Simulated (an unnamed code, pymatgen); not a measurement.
# Powder indexing, worked

The list is the powder pattern of one crystalline phase, taken with neutrons of λ = 1.225 Å. Its formula is Ca2La.

Calculated pattern (pymatgen): kinematic powder neutron diffraction, constant wavelength, bound coherent scattering lengths of natural elements, Lorentz factor 1/(sin² θ cos θ), nuclear scattering alone, isotropic B of 0.82 Å² (La) and 1.37 Å² (Ca). Listed are lines of intensity 1 or more between 5° and 80°, the first 28.

2θ in degrees (relative intensity): 13.189 (12), 22.947 (97), 23.459 (100), 26.558 (3.1), 33.048 (49), 35.378 (3.6), 39.204 (11), 40.307 (30), 40.617 (64), 41.537 (2.7), 45.912 (45), 46.886 (22), 47.980 (2.1), 48.923 (2.0), 53.073 (37), 53.825 (3.4), 57.487 (28), 58.556 (15), 60.079 (1.4), 62.150 (13), 62.719 (23), 63.510 (22), 63.735 (25), 64.407 (2.5), 67.169 (11), 69.339 (1.1), 72.008 (19), 73.275 (8.2)

**Task.** Index the lines, give the cell and say what the absences tell of the space group.

A cell with hexagonal axes accounts for every line: 1/d² = 4(h² + hk + k²)/(3a²) + l²/c². Least squares over the listed lines gives 4/(3a²) = 0.035157 and 1/c² = 0.075001 Å⁻².

| 2θ (°) | 1/d² obs | hkl | 1/d² calc |
| --- | --- | --- | --- |
| 13.189 | 0.03516 | 100 | 0.03516 |
| 22.947 | 0.10547 | 110 | 0.10547 |
| 23.459 | 0.11016 | 101 | 0.11016 |
| 26.558 | 0.14063 | 200 | 0.14063 |
| 33.048 | 0.21562 | 201 | 0.21563 |
| 35.378 | 0.24610 | 210 | 0.24610 |
| 39.204 | 0.30001 | 002 | 0.30000 |
| 40.307 | 0.31642 | 300 | 0.31641 |
| 40.617 | 0.32110 | 211 | 0.32110 |
| 41.537 | 0.33516 | 102 | 0.33516 |
| 45.912 | 0.40548 | 112 | 0.40548 |
| 46.886 | 0.42189 | 220 | 0.42189 |
| 47.980 | 0.44063 | 202 | 0.44063 |
| 48.923 | 0.45705 | 310 | 0.45704 |

(The table shows the first 14 lines; the rest index alike.) Cell: a = 6.1583 Å, c = 3.6515 Å; volume 119.9 Å³.

In the true structure no condition holds for general hkl: the lattice is primitive. The space group sets no further condition on zones or rows. Absences alone leave P3, P-3, P312, P321, P3m1, P31m, P-31m, P-3m1, P6, P-6, P6/m, P622, P6mm, P-6m2, P-62m and P6/mmm; intensities must choose among them. The listed lines don't settle it: they also obey conditions that the true group lacks (for one, hhl: l=2n), since the lines that break them are weak, overlapped or out of range. Groups such as P31c, P-31c, P6_3mc, P-62c, P6_3/mmc, P6_3, P6_3/m and P6_322, each with conditions of its own, can't be excluded from this list.

In the model, 1 formula unit of Ca2La fills the cell, 40.0 Å³ a site, density 3.03 g/cm³.

Structure used (Ca2La, P6/mmm (no. 191)):

| site | atom | x | y | z |
| --- | --- | --- | --- | --- |
| 1a | La | 0 | 0 | 0 |
| 2d | Ca | 2/3 | 1/3 | 1/2 |

The structure is made up (other elements in a known structure type) and was relaxed with DFT (PBE) in that symmetry; it need not be stable.

What the underlying runs cost (Ca2La), all on 4 threads of Arm Neoverse V2, shared host:

| program | run | level | atoms | k-mesh | cutoff | wall time |
| --- | --- | --- | --- | --- | --- | --- |
| pymatgen | neutron powder pattern | – | – | – | – | 1.1 s |
| unnamed code | cell relaxation | PBE | 3 | 6×6×7 | 420 eV | 5.1 s |

[A formula made up here can match a known compound.]
